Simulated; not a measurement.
# C(110) slab, H on the bottom face, stepped (81 atoms): cost and accuracy of settings

One fixed geometry of C(110) slab, H on the bottom face, stepped (81 atoms) is solved on a ladder of settings. A setting counts as converged where the r.m.s. difference of forces stays under 1 % of the r.m.s. force.

Calculated with an electronic-structure code; Kohn-Sham DFT, PBE+D3(BJ), PAW (set soft_2), plane waves.

## (1) Starting point

The cell holds 81 atoms: 57 C and 24 H. Cell: a = 10.089 Å, b = 10.701 Å, c = 13.412 Å, α = 90.0°, β = 90.0°, γ = 90.0°. It derives from C (diamond-structure). Diamond-structure C (a = 3.567 Å), (110) slab of 3 atomic planes, 4 x 3 surface cells, H on the broken bonds of the bottom face, 10 Å of vacuum; the top repeat layer removed from part of the cell (two steps); displaced by a Gaussian of 0.02 Å. Regions: slab, 57 atoms (57 C); hydrogen, 24 atoms (24 H). Vacuum lies along c.

Limits known from the start: Beside vacuum, support functions can miss their usual error bounds without a warning. The main run has no spin polarisation, so any moments at edges, vacancies or dangling bonds can't form in it. Only the Γ point is sampled in the main run, in a cell whose shortest periodic width is 10 Å.

## (2) Plane-wave single point

This run is the reference for what follows, at a cutoff of 420 eV.

input.yaml

```yaml
crystal:
  lattice:
    - [10.089, 0.0, 0.0]
    - [0.0, 10.701, 0.0]
    - [0.0, 0.0, 13.41223]
  atoms:
    - { symbol: C, position: [0.87196, 0.17091, 0.44021] }
    - { symbol: C, position: [0.00066, 0.08152, 0.43876] }
    - { symbol: C, position: [0.99597, 0.00215, 0.53338] }
    - { symbol: C, position: [0.87532, 0.25287, 0.53375] }
    - { symbol: C, position: [0.12518, 0.16563, 0.43731] }
    - { symbol: C, position: [0.25001, 0.08638, 0.43884] }
    - { symbol: C, position: [0.24995, 0.00031, 0.53144] }
    - { symbol: C, position: [0.12378, 0.24838, 0.53225] }
    - { symbol: C, position: [0.12532, 0.16914, 0.62735] }
    - { symbol: C, position: [0.25207, 0.08262, 0.62959] }
    - { symbol: C, position: [0.87239, 0.50211, 0.44017] }
    - { symbol: C, position: [0.99824, 0.42155, 0.44025] }
    - { symbol: C, position: [0.99865, 0.33671, 0.53259] }
    - { symbol: C, position: [0.87511, 0.58217, 0.53369] }
    - { symbol: C, position: [0.37383, 0.1692, 0.43829] }
    - { symbol: C, position: [0.50214, 0.08503, 0.44065] }
    - { symbol: C, position: [0.50106, 0.99864, 0.53336] }
    - { symbol: C, position: [0.37351, 0.24954, 0.53652] }
    - { symbol: C, position: [0.37325, 0.16906, 0.62717] }
    - { symbol: C, position: [0.12288, 0.5008, 0.44093] }
    - { symbol: C, position: [0.24983, 0.41706, 0.43963] }
    - { symbol: C, position: [0.24867, 0.33538, 0.52908] }
    - { symbol: C, position: [0.12724, 0.5826, 0.53274] }
    - { symbol: C, position: [0.12348, 0.50076, 0.62662] }
    - { symbol: C, position: [0.24795, 0.41811, 0.6304] }
    - { symbol: C, position: [0.87198, 0.83653, 0.43796] }
    - { symbol: C, position: [0.99937, 0.7533, 0.4385] }
    - { symbol: C, position: [0.9993, 0.66456, 0.53303] }
    - { symbol: C, position: [0.87422, 0.91702, 0.53114] }
    - { symbol: C, position: [0.62386, 0.16447, 0.44155] }
    - { symbol: C, position: [0.74842, 0.07991, 0.43873] }
    - { symbol: C, position: [0.74767, 0.0031, 0.53344] }
    - { symbol: C, position: [0.62476, 0.25394, 0.53219] }
    - { symbol: C, position: [0.3758, 0.50166, 0.43997] }
    - { symbol: C, position: [0.50101, 0.41823, 0.43957] }
    - { symbol: C, position: [0.50301, 0.33611, 0.53415] }
    - { symbol: C, position: [0.3743, 0.58414, 0.53348] }
    - { symbol: C, position: [0.37344, 0.50008, 0.62788] }
    - { symbol: C, position: [0.12251, 0.83363, 0.44134] }
    - { symbol: C, position: [0.25414, 0.75023, 0.43849] }
    - { symbol: C, position: [0.25113, 0.66776, 0.53404] }
    - { symbol: C, position: [0.12515, 0.91718, 0.53169] }
    - { symbol: C, position: [0.12382, 0.83528, 0.62394] }
    - { symbol: C, position: [0.24876, 0.74914, 0.62884] }
    - { symbol: C, position: [0.62577, 0.50209, 0.43814] }
    - { symbol: C, position: [0.74973, 0.41639, 0.43878] }
    - { symbol: C, position: [0.74858, 0.33367, 0.53219] }
    - { symbol: C, position: [0.62613, 0.58238, 0.53021] }
    - { symbol: C, position: [0.37588, 0.82844, 0.43687] }
    - { symbol: C, position: [0.4988, 0.75014, 0.43728] }
    - { symbol: C, position: [0.49942, 0.66914, 0.53373] }
    - { symbol: C, position: [0.37763, 0.92252, 0.53143] }
    - { symbol: C, position: [0.37302, 0.8332, 0.62651] }
    - { symbol: C, position: [0.62483, 0.83623, 0.44015] }
    - { symbol: C, position: [0.75148, 0.75012, 0.4395] }
    - { symbol: C, position: [0.74771, 0.66789, 0.53342] }
    - { symbol: C, position: [0.62573, 0.91646, 0.53407] }
    - { symbol: H, position: [0.87521, 0.22488, 0.37362] }
    - { symbol: H, position: [0.0017, 0.0263, 0.37203] }
    - { symbol: H, position: [0.12744, 0.22322, 0.37175] }
    - { symbol: H, position: [0.24755, 0.02828, 0.37407] }
    - { symbol: H, position: [0.87669, 0.56172, 0.37168] }
    - { symbol: H, position: [0.0009, 0.36115, 0.37184] }
    - { symbol: H, position: [0.37393, 0.22108, 0.36931] }
    - { symbol: H, position: [0.50052, 0.01948, 0.37401] }
    - { symbol: H, position: [0.12417, 0.55703, 0.37385] }
    - { symbol: H, position: [0.25087, 0.35962, 0.37233] }
    - { symbol: H, position: [0.87586, 0.89006, 0.37205] }
    - { symbol: H, position: [0.99957, 0.69077, 0.37144] }
    - { symbol: H, position: [0.62153, 0.2247, 0.3704] }
    - { symbol: H, position: [0.75007, 0.02374, 0.37377] }
    - { symbol: H, position: [0.37246, 0.56152, 0.37359] }
    - { symbol: H, position: [0.49738, 0.3575, 0.37311] }
    - { symbol: H, position: [0.12162, 0.89514, 0.37286] }
    - { symbol: H, position: [0.25054, 0.69049, 0.37095] }
    - { symbol: H, position: [0.62165, 0.55935, 0.37634] }
    - { symbol: H, position: [0.74811, 0.3561, 0.37415] }
    - { symbol: H, position: [0.37439, 0.8925, 0.37335] }
    - { symbol: H, position: [0.50004, 0.69371, 0.37156] }
    - { symbol: H, position: [0.62602, 0.88936, 0.37453] }
    - { symbol: H, position: [0.74916, 0.69282, 0.37122] }
kpoints:
  mp_grid: { grid: [1, 1, 1] }
hamiltonian:
  xc: pbe
  dispersion: d3bj
scf:
  occupations: { method: fermi_dirac, width: 0.05 }
output:
  forces: true
  populations: true
  dos:
    method: { smearing: { sigma: 0.08 } }
    de: 0.1
    projected:
      site_lists:
        C: [C]
        H: [H]
        slab: [0, 1, 2, 3, 4, 5, 6, 7, 8, 9, 10, 11, 12, 13, 14, 15, 16, 17, 18, 19, 20, 21, 22, 23, 24, 25, 26, 27, 28, 29, 30, 31, 32, 33, 34, 35, 36, 37, 38, 39, 40, 41, 42, 43, 44, 45, 46, 47, 48, 49, 50, 51, 52, 53, 54, 55, 56]
        hydrogen: [57, 58, 59, 60, 61, 62, 63, 64, 65, 66, 67, 68, 69, 70, 71, 72, 73, 74, 75, 76, 77, 78, 79, 80]
  eigenvalues: true
  write_density: true
  write_potential: true
  volumetric_format: npy
  elf: true
```

The run is started by

```console
> dft run input.yaml --threads 4 --pin off --max-ram 8192MiB --backend cpu --events-out ev --progress --plain --runs-dir out
```

Numbers of over 12 decimals in the logs are rounded to 6 here.

The log of the run:

```text
Engine: dft, x86_64-unknown-linux-gnu
Pseudopotentials: kind: paw
Pseudopotential: C, paw, valence charge 4, recommended cutoff 420 eV (normal), C.paw
Pseudopotential: H, paw, valence charge 1, recommended cutoff 420 eV (normal), H.paw
[... 5 lines on functional and potentials left out ...]
Crystal: 81 atoms, lattice volume = 1448.016 Å³
Basis set: ecut = 420 eV, 28283 PW (Γ), exchange–correlation on 144×144×180 points (8 copies of the dense FFT grid, shifted against one another)
Bands: 207, of which v1, the nominal top of the filled ones, is band 126 counted from 1 (125 counted from 0)
Symmetry: 1 space group operations
Space group: P1 (ITA 1), of the structure as read, at distance tolerance 1.1e-4 Å
k-points: 1
[... 5 lines on functional and potentials left out ...]
Initial density: superposition of atomic densities (neutral atoms: chi_scale 0, normalization atom), corrected by the library's trained network
Initial wavefunctions: pseudopotential atomic-orbital guess
Functional: x = pbe(κ = 0.804, μ = 0.219515), c = pbe(β = 0.066725)
SCF iter   1: F=—  HF=-14637.179889 eV  |F-HF|=—  |Δ(HF+E_count)|=         —  Δρ=1.63e-2  dr2=1.60e1  ethr=1.77e-3  ⟨swp⟩=8.0  Hψ=1121  notcnv=0  defer=56
preconditioner: auto → LDOS  [insulator: Δε(μ)=0.380 eV  Ē_g=14.009 eV  σ=0.050 eV  W_gap=0.96  n_scr=216 (ndim 8)  ℏωp=15.5 eV  f_vac=0.572  D(μ)=2.55/eV (n_scr^D=2)  ε∞_Penn≈2.2  β→1.0]
SCF iter   2: F=—  HF=-14638.321405 eV  |F-HF|=—  |Δ(HF+E_count)|=    1.14e0  Δρ=3.24e-2  dr2=5.25e1  ethr=1.77e-3  ⟨swp⟩=4.0  Hψ=474  notcnv=0  defer=68  recentre
SCF iter   3: F=—  HF=-14635.327228 eV  |F-HF|=—  |Δ(HF+E_count)|=    2.99e0  Δρ=7.84e-3  dr2=2.74e0  ethr=1.77e-3  ⟨swp⟩=2.0  Hψ=316  notcnv=0  defer=65
SCF iter   4: F=—  HF=-14635.067622 eV  |F-HF|=—  |Δ(HF+E_count)|=   2.60e-1  Δρ=2.20e-3  dr2=2.00e-1  ethr=1.09e-3  ⟨swp⟩=2.0  Hψ=240  notcnv=0  defer=65
SCF iter   5: F=—  HF=-14635.052750 eV  |F-HF|=—  |Δ(HF+E_count)|=   1.49e-2  Δρ=6.98e-4  dr2=1.08e-2  ethr=7.95e-5  ⟨swp⟩=3.0  Hψ=232  notcnv=0  defer=65
SCF iter   6: F=—  HF=-14635.052290 eV  |F-HF|=—  |Δ(HF+E_count)|=   4.61e-4  Δρ=3.25e-4  dr2=3.07e-3  ethr=4.29e-6  ⟨swp⟩=2.0  Hψ=239  notcnv=0  defer=65
SCF iter   7: F=—  HF=-14635.052351 eV  |F-HF|=—  |Δ(HF+E_count)|=   6.15e-5  Δρ=1.41e-4  dr2=5.79e-4  ethr=1.22e-6  ⟨swp⟩=1.0  Hψ=142  notcnv=0  defer=65
SCF iter   8: F=—  HF=-14635.052382 eV  |F-HF|=—  |Δ(HF+E_count)|=   3.08e-5  Δρ=4.93e-5  dr2=6.90e-5  ethr=2.30e-7  ⟨swp⟩=1.0  Hψ=142  notcnv=0  defer=65
SCF iter   9: F=—  HF=-14635.053601 eV  |F-HF|=—  |Δ(HF+E_count)|=   1.22e-3  Δρ=1.64e-5  dr2=6.37e-6  ethr=2.74e-8  ⟨swp⟩=3.0  Hψ=340  notcnv=0  defer=65
SCF iter  10: F=—  HF=-14635.053602 eV  |F-HF|=—  |Δ(HF+E_count)|=   1.02e-6  Δρ=3.98e-6  dr2=4.05e-7  ethr=2.53e-9  ⟨swp⟩=2.0  Hψ=235  notcnv=0  defer=65
SCF iter  11: F=-14635.053602 eV  HF=-14635.053602 eV  |F-HF|=4.09e-8  |Δ(HF+E_count)|=   2.52e-7  Δρ=1.70e-6  dr2=5.77e-8  ethr=3.97e-11  ⟨swp⟩=38.0  Hψ=2404  notcnv=0
SCF 1 converged in 11 iterations: F = -14635.053602 eV  dr2 = 5.77e-8
  greatest PAW one-centre occupation: 0.672 electrons in one spin orbital (limit 2), on the C atom at site 42 (counted from 0), in its partial waves of l = 0
WARN: The output density's exchange-correlation potential varies sharply where the density is thin. Do not read a vacuum level from v_tot or v_xc, or from such a field of the output density. On a cell that repeats whose density bears no net charge and no dipole along the vacuum's axis use v_es (v_loc + v_h of the components); [...]
SCF converged after 11 iterations
Free energy (F): -14635.053602 eV
Harris-Foulkes:  -14635.053602 eV  (|F-HF|=4.09e-8)
Internal energy: -14634.963190 eV  (E = F + TS)
E sigma→0 (E₀):  -14635.008396 eV
Entropy (-TS):   -0.090412 eV (-1.116 meV/atom)
Fermi energy:    -0.360684 eV
--- Per-component energies (eV) ---
  E_band       = -2131.681722
  E_kinetic    = 5408.488495
  E_local      = -68731.509080  (includes V_loc(G=0)·N_el)
  E_nonlocal   = 1564.023456
  E_hartree    = 31821.504249
  E_xc         = -2927.543993
  E_vxc        = -3636.511460  (∫ρ·V_xc dr)
  E_paw        = -5655.531580  (= ΣΔE_a)
  E_vpaw       = -379.153892  (= ΣTr[D̂ρ^β])
  E_aug_tail   = -0.032945  (compensation charges beyond the density's cutoff)
  E_ewald      = 23893.243347
  E_disp       = -7.605138  (pairwise vdW)
  E_smearing   = -0.090412  (= −TS)
  E_closure    = -0.000000  (closes the sum)
  Σ components = -14635.053602   (vs F -14635.053602, Δ=0.00e0)
--- Forces (eV/Å), atoms counted from 1 ---
  atom   1  C      0.84054649    -4.47934239     1.92221109
  atom   2  C     -1.12625993     3.21128937     1.91247997
  atom   3  C      1.47807789    -2.29722789    -1.49933890
  atom   4  C     -0.55379625     4.16998112    -1.30852980
  atom   5  C     -0.43924381    -1.30613166     1.34965572
  atom   6  C      0.04113759     1.14425506     1.20829147
  atom   7  C      0.28705499    -0.70267707     1.48784140
  atom   8  C     -0.89817600     1.86466179     0.95896778
  atom   9  C      2.55360047    -3.09162160    -0.99973304
  atom  10  C     -0.34568638     5.10820186    -3.08001329
  atom  11  C      0.59336894    -2.39241819     0.66502116
  atom  12  C     -0.20326704     0.15479726     0.73897556
  atom  13  C      0.59353838    -2.46874582    -0.89895133
  atom  14  C     -0.36804596     4.91954930    -1.00431118
[...]
atom  80  H      0.05962538     1.24886332    -1.53876978
  atom  81  H      0.04152967    -0.00076834    -0.10140997
  max |Σ_I F_I| component: 1.31e-4 eV/Å
--- Band table (eV) ---
  k-point 0: bands = ["-19.8907", "-18.9779", "-18.8996", "-18.6945", [... 191 levels ...], "8.0276", "8.0778", "8.1535", "8.1814", "8.2702", "8.3078", "8.4043", "8.4122", "8.4591", "8.4952", "8.5312", "8.5511"]
--- Löwdin populations: 81 sites ---
  site symbol       q [e]
     0      C      4.0966
     1      C      4.1084
     2      C      4.0045
[...]
80      H      0.8630
  spilling = 0.008031 (of n_electrons = 252.000000)
```

The job ended after 14 s (4 threads of AMD EPYC 7R43, shared host; peak memory 1.3 GiB).

The program notes that the exchange-correlation potential is rough where the density is thin.

Read from the output:

| Quantity | Value |
| --- | --- |
| free energy | -14635.0536 eV |
| free energy per atom | -180.6797 eV/atom |
| SCF cycles | 11 |
| r.m.s. force component | 1.787 eV/Å |
| longest force | 6.091 eV/Å |
| Fermi energy | -0.3607 eV |
| spacing of highest filled and lowest empty level | 0.2601 eV |
| levels partly filled by over 2 per cent | 4 |
| spilling of the projection | 0.008031 |

The r.m.s. force component of 1.8 eV/Å sets the scale for the differences below.

## (3) Cutoff 500 eV

The basis is enlarged, to see how much basis error the reference still holds. It goes from 420 to 500 eV.

input.yaml: that of step 2 with these lines changed.

```diff
@@ -27,5 +27,3 @@
   eigenvalues: true
-  write_density: true
-  write_potential: true
-  volumetric_format: npy
-  elf: true
+basis:
+  ecutwfc: "500 eV"
```

The log of the run:

```text
[...]
Crystal: 81 atoms, lattice volume = 1448.016 Å³
Basis set: ecut = 500 eV, 36759 PW (Γ), exchange–correlation on 150×160×200 points (8 copies of the dense FFT grid, shifted against one another)
Bands: 207, of which v1, the nominal top of the filled ones, is band 126 counted from 1 (125 counted from 0)
Symmetry: 1 space group operations
[...]
k-points: 1
[...]
SCF iter   1: F=—  HF=-14637.406846 eV  |F-HF|=—  |Δ(HF+E_count)|=         —  Δρ=1.63e-2  dr2=1.60e1  ethr=1.77e-3  ⟨swp⟩=8.0  Hψ=1119  notcnv=0  defer=56
[...]
SCF iter  10: F=—  HF=-14635.282853 eV  |F-HF|=—  |Δ(HF+E_count)|=   5.46e-7  Δρ=3.80e-6  dr2=3.61e-7  ethr=2.39e-9  ⟨swp⟩=2.0  Hψ=234  notcnv=0  defer=65
SCF iter  11: F=-14635.282853 eV  HF=-14635.282853 eV  |F-HF|=8.52e-9  |Δ(HF+E_count)|=   1.31e-7  Δρ=1.67e-6  dr2=5.90e-8  ethr=3.97e-11  ⟨swp⟩=31.0  Hψ=1783  notcnv=0
SCF 1 converged in 11 iterations: F = -14635.282853 eV  dr2 = 5.90e-8
[...]
SCF converged after 11 iterations
Free energy (F): -14635.282853 eV
[...]
Internal energy: -14635.192517 eV  (E = F + TS)
E sigma→0 (E₀):  -14635.237685 eV
Entropy (-TS):   -0.090335 eV (-1.115 meV/atom)
Fermi energy:    -0.360833 eV
[...]
Σ components = -14635.282853   (vs F -14635.282853, Δ=0.00e0)
--- Forces (eV/Å), atoms counted from 1 ---
  atom   1  C      0.84167251    -4.47470076     1.91565360
  atom   2  C     -1.12744090     3.20615954     1.90603004
  atom   3  C      1.47852089    -2.29684974    -1.49772946
  atom   4  C     -0.55352007     4.16801211    -1.30696105
[...]
atom  81  H      0.04160137     0.00312394    -0.09716651
  max |Σ_I F_I| component: 1.35e-4 eV/Å
--- Band table (eV) ---
[...]
--- Löwdin populations: 81 sites ---
  site symbol       q [e]
     0      C      4.0965
     1      C      4.1083
     2      C      4.0046
[...]
80      H      0.8631
  spilling = 0.008026 (of n_electrons = 252.000000)
```

Run time: 15 s. Hardware: 4 threads; peak memory 1.5 GiB.

Forces differ from the reference by 3.3 meV/Å r.m.s., 0.19 % of their size, well within a tolerance of 1 %; the energy by -2.8 meV/atom.

## (4) Functional PBEsol+D3(BJ)

PBEsol restores the gradient expansion of exchange for slowly varying densities and usually gives shorter bonds in solids than PBE. Besides, the parameters of the dispersion term change with the functional.

This step: Kohn-Sham DFT, PBEsol+D3(BJ), PAW (set soft_2), plane waves.

input.yaml: that of step 3 with these lines changed.

```diff
@@ -10,3 +10,3 @@
 hamiltonian:
-  xc: pbe
+  xc: pbesol
   dispersion: d3bj
@@ -18,3 +18,3 @@
   dos:
-    method: { smearing: { sigma: 0.08 } }
+    method: { smearing: { sigma: 0.15 } }
     de: 0.1
@@ -27,3 +27 @@
   eigenvalues: true
-basis:
-  ecutwfc: "500 eV"
```

The log of the run:

```text
[...]
Crystal: 81 atoms, lattice volume = 1448.016 Å³
Basis set: ecut = 420 eV, 28283 PW (Γ), exchange–correlation on 144×144×180 points (8 copies of the dense FFT grid, shifted against one another)
Bands: 207, of which v1, the nominal top of the filled ones, is band 126 counted from 1 (125 counted from 0)
Symmetry: 1 space group operations
[...]
k-points: 1
[...]
SCF iter   1: F=—  HF=-14388.293629 eV  |F-HF|=—  |Δ(HF+E_count)|=         —  Δρ=1.65e-2  dr2=1.62e1  ethr=1.77e-3  ⟨swp⟩=8.0  Hψ=1121  notcnv=0  defer=56
[...]
SCF iter  10: F=—  HF=-14386.114230 eV  |F-HF|=—  |Δ(HF+E_count)|=   9.55e-7  Δρ=4.74e-6  dr2=5.16e-7  ethr=4.12e-9  ⟨swp⟩=2.0  Hψ=230  notcnv=0  defer=65
SCF iter  11: F=-14386.114230 eV  HF=-14386.114230 eV  |F-HF|=7.79e-8  |Δ(HF+E_count)|=   5.26e-7  Δρ=1.98e-6  dr2=7.49e-8  ethr=3.97e-11  ⟨swp⟩=34.0  Hψ=1821  notcnv=0
SCF 1 converged in 11 iterations: F = -14386.114230 eV  dr2 = 7.49e-8
[...]
SCF converged after 11 iterations
Free energy (F): -14386.114230 eV
[...]
Internal energy: -14386.014549 eV  (E = F + TS)
E sigma→0 (E₀):  -14386.064389 eV
Entropy (-TS):   -0.099681 eV (-1.231 meV/atom)
Fermi energy:    -0.386949 eV
[...]
Σ components = -14386.114230   (vs F -14386.114230, Δ=0.00e0)
--- Forces (eV/Å), atoms counted from 1 ---
  atom   1  C      0.82010205    -4.56171068     2.18257743
  atom   2  C     -1.11833845     3.30837128     2.16551604
  atom   3  C      1.51356282    -2.25512323    -1.56974038
  atom   4  C     -0.54537986     4.12843789    -1.38932357
[...]
atom  81  H      0.03579956    -0.11948518    -0.22609702
  max |Σ_I F_I| component: 1.72e-4 eV/Å
--- Band table (eV) ---
[...]
--- Löwdin populations: 81 sites ---
  site symbol       q [e]
     0      C      4.1033
     1      C      4.1149
     2      C      4.0038
[...]
80      H      0.8596
  spilling = 0.007684 (of n_electrons = 252.000000)
```

Run time: 11 s. Hardware: 4 threads; peak memory 1.3 GiB.

Forces differ from the reference by 112 meV/Å r.m.s., 6.3 % of their size; the level spacing by -0.015 eV.

(Part 1 of 3 ends here.)

[Logs are printed without paths, hosts, clocks, repeated set-up lines and the standing remarks that a program may print on its own settings, such as how far it seeks lower states.]

[Hosts, paths, dates, database ids (printed as entryN), source tags and the programs' standing remarks are cut or masked in the printed files.]
